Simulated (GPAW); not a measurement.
# Ag L₃-edge XANES of InAg (Pm-3m)

What does one-electron theory with a core hole give for the Ag L₃ edge of InAg (Pm-3m)?

Method: X-ray absorption from dipole matrix elements to empty bands, plane-wave PAW LDA, in GPAW 26.7.0.

## (1) Starting point

It takes space group Pm-3m (No. 221, cubic). The conventional cell has a = 3.465 Å, b = 3.465 Å, c = 3.465 Å, α = 90.00°, β = 90.00°, γ = 90.00°. Nearest to In lie 8 Ag at 3.00 Å. Nearest to Ag lie 8 In at 3.00 Å. Farther neighbours are not listed.

Structure file:

```xyz
2
Lattice="3.4648 0.0000 0.0000 0.0000 3.4648 0.0000 0.0000 0.0000 3.4648" Properties=species:S:1:pos:R:3 pbc="T T T"
In    1.7324    1.7324    1.7324
Ag    0.0000    0.0000    0.0000
```

## (2) Ground state of the crystal

The ground state comes first: it tells whether the system has a gap, which decides how the excited electron is treated.

Contents of scf.py:

```python
import numpy as np
from ase import Atoms
from ase.parallel import parprint, paropen
from gpaw import GPAW, PW, FermiDirac, Mixer, MixerDif, setup_paths
from gpaw.test import gen
setup_paths.insert(0, '.')
gen('Ag', name='nch2p', xcname='LDA', corehole=(2, 1, 0), write_xml=True)
from gpaw.mpi import world
world.barrier()

atoms = Atoms('InAg',
    cell=[[3.46478866, 0, 0],
     [0, 3.46478866, 0],
     [0, 0, 3.46478866]],
    scaled_positions=[[0.5, 0.5, 0.5],
     [0, 0, 0]],
    pbc=True)
atoms.calc = calc = GPAW(legacy_gpaw=True, mode=PW(430), xc='LDA', setups={1: 'nch2p'},
    kpts={'size': (7, 7, 7), 'gamma': True}, occupations=FermiDirac(0.05),
    charge=0, mixer=Mixer(0.1, 5, 50), maxiter=150,
    convergence={'density': 0.0001}, txt='scf.txt')
energy = atoms.get_potential_energy() + calc.get_reference_energy()
ef = calc.get_fermi_level()
out = dict(energy=energy, fermi=ef, forces=atoms.get_forces().tolist())
parprint(f'all-electron energy {energy:.4f} eV, Fermi level {ef:.4f} eV')
ev = np.array([[calc.get_eigenvalues(k, s) for k in range(len(calc.get_ibz_k_points()))] for s in range(calc.get_number_of_spins())])
out['homo'], out['lumo'], out['counts'] = ev[ev < ef].max(), ev[ev > ef].min(), sorted(set((ev < ef).sum((0, 2)).tolist()))
out['filled'] = (ev[:, 0] < ef).sum(1).tolist()
import json
with paropen('out.json', 'w') as f:
    json.dump(out, f)
```

Command:

```
$ OMP_NUM_THREADS=1 mpirun -n 4 gpaw python scf.py
```

Numbers of over 12 decimals in the logs are rounded to 6 here.

What it wrote:

```text
Input parameters:
  convergence: {density: 0.0001}
  kpts: {gamma: True,
         size: (7, 7, 7)}
  maxiter: 150
  mixer: {backend: pulay,
          beta: 0.1,
          method: separate,
          nmaxold: 5,
          weight: 50}
  mode: {ecut: 430.0,
         name: pw}
  occupations: {fixmagmom: False,
                name: fermi-dirac,
                width: 0.05}
  setups: {1: nch2p}

Initialize ...

[... PAW data sets ...]

Reference energy: -304298.822675  # eV

Spin-paired calculation

[... convergence settings ...]
Symmetries present (total): 48
  [... symmetry matrices ...]

343 k-points: 7 x 7 x 7 Monkhorst-Pack grid
20 k-points in the irreducible part of the Brillouin zone
       k-points in crystal coordinates                weights
   0:     0.00000000    0.00000000    0.00000000          1/343
   1:     0.14285714    0.00000000    0.00000000          6/343
   2:     0.14285714    0.14285714    0.00000000         12/343
   3:     0.14285714    0.14285714    0.14285714          8/343
   4:     0.28571429    0.00000000    0.00000000          6/343
   5:     0.28571429    0.14285714    0.00000000         24/343
   6:     0.28571429    0.14285714    0.14285714         24/343
   7:     0.28571429    0.28571429    0.00000000         12/343
   8:     0.28571429    0.28571429    0.14285714         24/343
   9:     0.28571429    0.28571429    0.28571429          8/343
          ...
  19:     0.42857143    0.42857143    0.42857143          8/343

Wave functions: Plane wave expansion
  Cutoff energy: 430.000 eV
  Number of coefficients (min, max): 826, 861
  Pulay-stress correction: 0.000000 eV/Ang^3 (de/decut=0.000000)
  Using FFTW library
  Wavefunction extrapolation:
    Improved wavefunction reuse through dual PAW basis

Occupation numbers: Fermi-Dirac:
  width: 0.0500  # eV

Eigensolver
   Davidson(niter=2)

Densities:
  Coarse grid: 18*18*18 grid
  Fine grid: 36*36*36 grid
  Total Charge: 0.000000

Density mixing:
  Method: separate
  Backend: pulay
  Linear mixing parameter: 0.1
  old densities: 5
  Width of damping distribution: 1.1
  Damping of long wavelength oscillations: 50

[... Hamiltonian set-up ...]
Number of atoms: 2
Number of atomic orbitals: 21
Number of bands in calculation: 21
Number of valence electrons: 30
Bands to converge: occupied

... initialized

Initializing position-dependent things.

Density initialized from atomic densities
Creating initial wave functions:
  21 bands from LCAO basis set

Positions:
   0 In     1.732394    1.732394    1.732394    ( 0.0000,  0.0000,  0.0000)
   1 Ag     0.000000    0.000000    0.000000    ( 0.0000,  0.0000,  0.0000)

Unit cell:
           periodic     x           y           z      points  spacing
  1. axis:    yes    3.464789    0.000000    0.000000    18     0.1925
  2. axis:    yes    0.000000    3.464789    0.000000    18     0.1925
  3. axis:    yes    0.000000    0.000000    3.464789    18     0.1925

  Lengths:   3.464789   3.464789   3.464789
  Angles:   90.000000  90.000000  90.000000

Effective grid spacing dv^(1/3) = 0.1925

iter:   1    -7.623210
iter:   2    -7.387371   -2.22  -1.49
iter:   3    -7.187601   -2.21  -1.58
iter:   4    -7.178783   -2.88  -1.86
iter:   5    -7.165610   -3.32  -2.18
iter:   6    -7.160484   -3.52  -3.03
iter:   7    -7.160057c  -4.96  -3.27
iter:   8    -7.160056c  -5.74  -3.71
iter:   9    -7.160052c  -6.44  -3.80
iter:  10    -7.160051c  -7.63c -4.50c

Converged after 10 iterations.

Dipole moment: (-0.000000, -0.000000, -0.000000) |e|*Ang

Energy contributions relative to reference atoms: (reference = -304298.822675)

Kinetic:         +5.030603
Potential:       -5.384543
External:        +0.000000
XC:              -7.207556
Entropy (-ST):   -0.008696
Local:           +0.405793
SIC:             +0.000000
--------------------------
Free energy:     -7.164399
Extrapolated:    -7.160051

Showing only first 2 kpts
 Kpt  Band  Eigenvalues  Occupancy
  0    13      3.23145    2.00000
  0    14     10.87855    0.00000
  0    15     10.87855    0.00000
  0    16     10.87855    0.00000

  1    13      3.22536    2.00000
  1    14      8.89174    0.00000
  1    15     11.33075    0.00000
  1    16     11.33075    0.00000

Fermi level: 7.64969

No gap
No difference between direct/indirect transitions

Forces in eV/Ang:
  0 In    0.00000    0.00000    0.00000
  1 Ag    0.00000   -0.00000    0.00000
Scalar-relativistic atomic LDA calculation for Ag (Silver, Z=47)
Core hole in 2p state (2p occupation: 6.0)
750 radial gridpoints.
|------------------------------------------------|
|------------------------------------------------|
[... the atom generator's iteration count ...]

Energy contributions:
-------------------------
Kinetic:    +5510.000836
XC:          -144.101411
Potential: -10674.873107
-------------------------
Total:      -5308.973682

state      eigenvalue         ekin         rmax
-----------------------------------------------
1s^2.0 :  -928.776947  1179.357643        0.020
2s^2.0 :  -136.824728   242.894140        0.114
2p^6.0 :  -122.903624   232.029195        0.091
3s^2.0 :   -25.066491    67.390895        0.333
3p^6.0 :   -20.478896    62.614659        0.326
3d^10.0:   -13.189680    56.492786        0.273
4s^2.0 :    -3.490816    17.123243        0.822
4p^6.0 :    -2.156374    14.169811        0.875
4d^10.0:    -0.281652     7.720670        1.037
5s^1.0 :    -0.173029     1.452445        2.486
5p^0.0 :    -0.031010     0.511555        3.670
-----------------------------------------------
(units: Bohr and Hartree)

Generating PAW setup
Kinetic energy of the core from tauc = 5480.834994470543
Cutoffs:
rc(s)=2.430
rc(p)=2.510
rc(d)=2.230
rc(vbar)=2.460
rc(comp)=2.370
rc(nct)=2.510

Kinetic energy of the core states: 5346.322821
Charge: 0.0
Core electrons: 30.0
Valence electrons: 17.0
Pseudo-core charge: 0.069447
Shape function alpha=1.780
Pseudo-electron charge 6.189384
state    eigenvalue         norm
--------------------------------
5s(1) :    -0.173029     1.052842
*s    :     0.826971
4p(6) :    -2.156374     0.098157
5p(0) :    -0.031010     1.000632
4d(10):    -0.281652     0.447815
*d    :     0.718348
--------------------------------

Diagonalizing with gridspacing h=0.050

state   all-electron     PAW
-------------------------------
5s:      -0.173029    -0.173164
4p:      -2.156374    -2.156890
4d:      -0.281652    -0.282465
*f:                    0.070818
-------------------------------
all-electron energy -304305.9827 eV, Fermi level 7.6497 eV
```

It took 9.5 s on 4 MPI ranks of Arm Neoverse N1, shared host; peak memory 0.17 GiB; 37 s of CPU time.

The mesh shows no gap, so the system is treated as a metal and the core electron is put at the Fermi level (neutral cell).

## (3) Spectrum without a core hole, Ag atom 2

This cheap baseline ignores the attraction of the hole: it shows the absorber's empty states as they are in the ground state. The data set with a hole of occupation 0 only carries the core orbital.

The absorber has 8 In at 3.00 Å and 6 Ag at 3.46 Å (cube and octahedron, as in bcc, site symmetry m-3m).

Contents of xas.py:

```python
import numpy as np
from ase import Atoms
from ase.parallel import parprint, paropen
from gpaw import GPAW, PW, FermiDirac, Mixer, MixerDif, setup_paths
from gpaw.test import gen
setup_paths.insert(0, '.')
gen('Ag', name='nch2p', xcname='LDA', corehole=(2, 1, 0), write_xml=True)
from gpaw.mpi import world
world.barrier()

atoms = Atoms('InAg',
    cell=[[3.46478866, 0, 0],
     [0, 3.46478866, 0],
     [0, 0, 3.46478866]],
    scaled_positions=[[0.5, 0.5, 0.5],
     [0, 0, 0]],
    pbc=True)
atoms.calc = calc = GPAW(legacy_gpaw=True, mode=PW(430), xc='LDA', setups={1: 'nch2p'},
    kpts={'size': (10, 10, 10), 'gamma': True}, occupations=FermiDirac(0.1),
    charge=0, mixer=Mixer(0.1, 5, 50), maxiter=150,
    convergence={'density': 0.0001}, txt='scf.txt')
energy = atoms.get_potential_energy() + calc.get_reference_energy()
ef = calc.get_fermi_level()
out = dict(energy=energy, fermi=ef, forces=atoms.get_forces().tolist())
parprint(f'all-electron energy {energy:.4f} eV, Fermi level {ef:.4f} eV')
ev = np.array([[calc.get_eigenvalues(k, s) for k in range(len(calc.get_ibz_k_points()))] for s in range(calc.get_number_of_spins())])
out['homo'], out['lumo'], out['counts'] = ev[ev < ef].max(), ev[ev > ef].min(), sorted(set((ev < ef).sum((0, 2)).tolist()))
out['filled'] = (ev[:, 0] < ef).sum(1).tolist()

from ase.units import Ha
from gpaw.xas import dipole_matrix_elements
nb = int(calc.get_number_of_electrons() / 2) + 28
top = nb
nscf = calc.fixed_density(kpts={'size': (7, 7, 7), 'gamma': True},
    convergence={'eigenstates': 1.0}, txt='nscf.txt')
nscf.diagonalize_full_hamiltonian(nbands=nb)
cell = atoms.cell.array
ops = [cell.T @ U.T @ np.linalg.inv(cell.T) for U in nscf.wfs.kd.symmetry.op_scc]
E = np.arange(-25, 34, 0.1)
fwhm = np.interp(E, [4, 25], [2.4, 3.5])
Y, X, zero, highest = 0, 0, 1e9, 1e9
for spin in range(nscf.get_number_of_spins()):
    wfs = nscf.wfs
    A = dipole_matrix_elements(wfs.setups[1])
    eps = np.zeros((wfs.kd.nibzkpts, nb))
    d = np.zeros((3, A.shape[1], wfs.kd.nibzkpts, nb), complex)
    for kpt in wfs.kpt_u:
        if kpt.s == spin and 1 in kpt.P_ani:
            eps[kpt.k] = kpt.eps_n * Ha
            d[:, :, kpt.k] = (kpt.weight * wfs.nspins / 2) ** 0.5 * np.inner(A, kpt.P_ani[1])
    world.sum(eps)
    world.sum(d)
    T = np.einsum('amkn,bmkn->abkn', d, d.conj()).real
    T = sum(np.einsum('ai,ijkn,bj->abkn', R, T, R) for R in ops) / len(ops)
    empty = eps > ef
    zero, highest = min(zero, eps[empty].min()), min(highest, eps[:, top - 1].min())
    lines = [(eps, T, empty)] if spin == 0 else lines + [(eps, T, empty)]
for eps, T, empty in lines:
    f = np.einsum('aakn->akn', T).reshape(3, -1)
    x = eps.ravel() - zero
    w = np.interp(x, E, fwhm) / 2.35482
    g = np.exp(-0.5 * ((E[:, None] - x) / w) ** 2) / (w * (2 * np.pi) ** 0.5)
    Y = Y + (f * empty.ravel()) @ g.T
    X = X + (f * ~empty.ravel()) @ g.T
out.update(E=E.round(2).tolist(), xas=Y.tolist(), xes=X.tolist(), zero=zero, valid=highest - zero, nk=len(eps), nb=nb)
for i in range(0, len(E), 10):
    parprint(f'{E[i]:7.2f}', *(f'{v:10.3e}' for v in Y[:, i]))
import json
with paropen('out.json', 'w') as f:
    json.dump(out, f)
```

Command:

```
$ OMP_NUM_THREADS=1 mpirun -n 4 gpaw python xas.py
```

What it wrote:

```text
Input parameters:
  convergence: {density: 0.0001}
  kpts: {gamma: True,
         size: (10, 10, 10)}
  maxiter: 150
  mixer: {backend: pulay,
          beta: 0.1,
          method: separate,
          nmaxold: 5,
          weight: 50}
  mode: {ecut: 430.0,
         name: pw}
  occupations: {fixmagmom: False,
                name: fermi-dirac,
                width: 0.1}
  setups: {1: nch2p}

Initialize ...

[...]
*d    :     0.718348
--------------------------------

Diagonalizing with gridspacing h=0.050

state   all-electron     PAW
-------------------------------
5s:      -0.173029    -0.173164
4p:      -2.156374    -2.156890
4d:      -0.281652    -0.282465
*f:                    0.070818
-------------------------------
all-electron energy -304305.9802 eV, Fermi level 7.8017 eV
[...]
32.00  4.654e-06  4.654e-06  4.654e-06
  33.00  4.090e-06  4.090e-06  4.090e-06
[key lines of the parts left out:]
Converged after 10 iterations.
Dipole moment: (-0.000000, -0.000000, -0.000000) |e|*Ang
Free energy:     -7.171666
Fermi level: 7.80170
```

Wall time 28 s (4 MPI ranks); peak memory 0.26 GiB.

The Ag L₃ spectrum, Ag atom 2, no core hole (energy from the lowest empty level; intensity scaled to a mean of 1 over the first 20 eV):

```tsv
E (eV)	intensity
-2.0	0.02
-1.4	0.08
-0.8	0.20
-0.2	0.41
0.4	0.67
1.0	0.89
1.6	1.00
2.2	1.03
2.8	1.06
3.4	1.08
4.0	1.05
4.6	0.97
5.2	0.89
5.8	0.85
6.4	0.83
7.0	0.83
7.6	0.83
8.2	0.83
8.8	0.82
9.4	0.83
10.0	0.83
10.6	0.82
11.2	0.77
11.8	0.71
12.4	0.70
13.0	0.77
13.6	0.94
14.2	1.14
14.8	1.31
15.4	1.42
16.0	1.44
16.6	1.42
17.2	1.36
17.8	1.29
18.4	1.24
19.0	1.20
19.6	1.18
20.2	1.17
20.8	1.16
21.4	1.15
22.0	1.14
22.6	1.12
23.2	1.08
23.8	1.04
24.4	1.00
25.0	0.97
25.6	0.95
26.2	0.94
26.8	0.95
27.4	0.97
28.0	1.00
28.6	1.05
29.2	1.11
29.8	1.17
30.4	1.23
31.0	1.26
31.6	1.25
```

Main maxima below 30 eV (height): 3.4 eV (1.08) and 16.0 eV (1.44). At an L edge the dipole rule selects empty d and s states; the absorber's d shell is nominally full, so the onset shows only d character mixed into the empty bands.

The same matrix elements for filled bands give the Ag L₃ emission of Ag atom 2 (ground-state approximation; energy from the lowest empty level, largest value 1):

```tsv
E (eV)	emission
-24.00	0.00
-23.25	0.00
-22.50	0.00
-21.75	0.00
-21.00	0.00
-20.25	0.00
-19.50	0.00
-18.75	0.00
-18.00	0.00
-17.25	0.00
-16.50	0.00
-15.75	0.00
-15.00	0.00
-14.25	0.00
-13.50	0.00
-12.75	0.00
-12.00	0.00
-11.25	0.00
-10.50	0.00
-9.75	0.00
-9.00	0.01
-8.25	0.03
-7.50	0.11
-6.75	0.33
-6.00	0.69
-5.25	0.98
-4.50	0.89
-3.75	0.54
-3.00	0.24
-2.25	0.11
-1.50	0.06
-0.75	0.04
0.00	0.03
0.75	0.01
1.50	0.00
2.25	0.00
3.00	0.00
```

Emission maxima: -5.0 eV (1.00).

## (4) Supercell without a hole, the energy reference

The photon energy needs a difference of total energies, so the cell and mesh of the coming hole run are first run without a hole.

Edit scf.py of step 2 so:

```diff
@@ -10,11 +10,25 @@
 
-atoms = Atoms('InAg',
-    cell=[[3.46478866, 0, 0],
-     [0, 3.46478866, 0],
-     [0, 0, 3.46478866]],
-    scaled_positions=[[0.5, 0.5, 0.5],
-     [0, 0, 0]],
+atoms = Atoms('In8Ag8',
+    cell=[[6.92957732, 0, 0],
+     [0, 6.92957732, 0],
+     [0, 0, 6.92957732]],
+    scaled_positions=[[0.25, 0.25, 0.25],
+     [0.25, 0.25, 0.75],
+     [0.25, 0.75, 0.25],
+     [0.75, 0.25, 0.25],
+     [0.25, 0.75, 0.75],
+     [0.75, 0.25, 0.75],
+     [0.75, 0.75, 0.25],
+     [0.75, 0.75, 0.75],
+     [0, 0, 0],
+     [0, 0, 0.5],
+     [0, 0.5, 0],
+     [0.5, 0, 0],
+     [0, 0.5, 0.5],
+     [0.5, 0, 0.5],
+     [0.5, 0.5, 0],
+     [0.5, 0.5, 0.5]],
     pbc=True)
-atoms.calc = calc = GPAW(legacy_gpaw=True, mode=PW(430), xc='LDA', setups={1: 'nch2p'},
-    kpts={'size': (7, 7, 7), 'gamma': True}, occupations=FermiDirac(0.05),
+atoms.calc = calc = GPAW(legacy_gpaw=True, mode=PW(430), xc='LDA', setups={8: 'nch2p'},
+    kpts={'size': (4, 4, 4), 'gamma': True}, occupations=FermiDirac(0.1),
     charge=0, mixer=Mixer(0.1, 5, 50), maxiter=150,
```

Command:

```
$ OMP_NUM_THREADS=1 mpirun -n 4 gpaw python scf.py
```

What it wrote:

```text
Input parameters:
  convergence: {density: 0.0001}
  kpts: {gamma: True,
         size: (4, 4, 4)}
  maxiter: 150
  mixer: {backend: pulay,
          beta: 0.1,
          method: separate,
          nmaxold: 5,
          weight: 50}
  mode: {ecut: 430.0,
         name: pw}
  occupations: {fixmagmom: False,
                name: fermi-dirac,
                width: 0.1}
  setups: {8: nch2p}

Initialize ...

[...]
*s    :     0.826971
4p(6) :    -2.156374     0.098157
5p(0) :    -0.031010     1.000632
4d(10):    -0.281652     0.447815
*d    :     0.718348
--------------------------------

Diagonalizing with gridspacing h=0.050

state   all-electron     PAW
-------------------------------
5s:      -0.173029    -0.173164
4p:      -2.156374    -2.156890
4d:      -0.281652    -0.282465
*f:                    0.070818
-------------------------------
all-electron energy -2434447.7689 eV, Fermi level 7.7656 eV
[key lines of the parts left out:]
Converged after 13 iterations.
Dipole moment: (-0.000000, -0.000000, -0.000000) |e|*Ang
Free energy:    -57.286661
Fermi level: 7.76565
```

Run time: 2.7 min. Hardware: 4 MPI ranks; peak memory 0.32 GiB.

Reference energy: -2434447.769 eV with the cores included.

(Continued in part 2 of 3.)

[Banner, clock and machine lines of the logs are left out without a mark of their own.]

[Logs are printed without paths, hosts, clocks, repeated set-up lines and the standing remarks that a program may print on its own settings, such as how far it seeks lower states.]

[Hosts, paths, dates, database ids (printed as entryN), source tags and the programs' standing remarks are cut or masked in the printed files.]

[Lists of maxima count a maximum above −3 eV only where it reaches 4 % of the highest in the window and stands out from its surroundings by 2 % of it (1.5 % where it reaches 55 %); shoulders and weaker maxima are passed over, and of the rest the first, up to two pre-edge ones and the few strongest are named.]
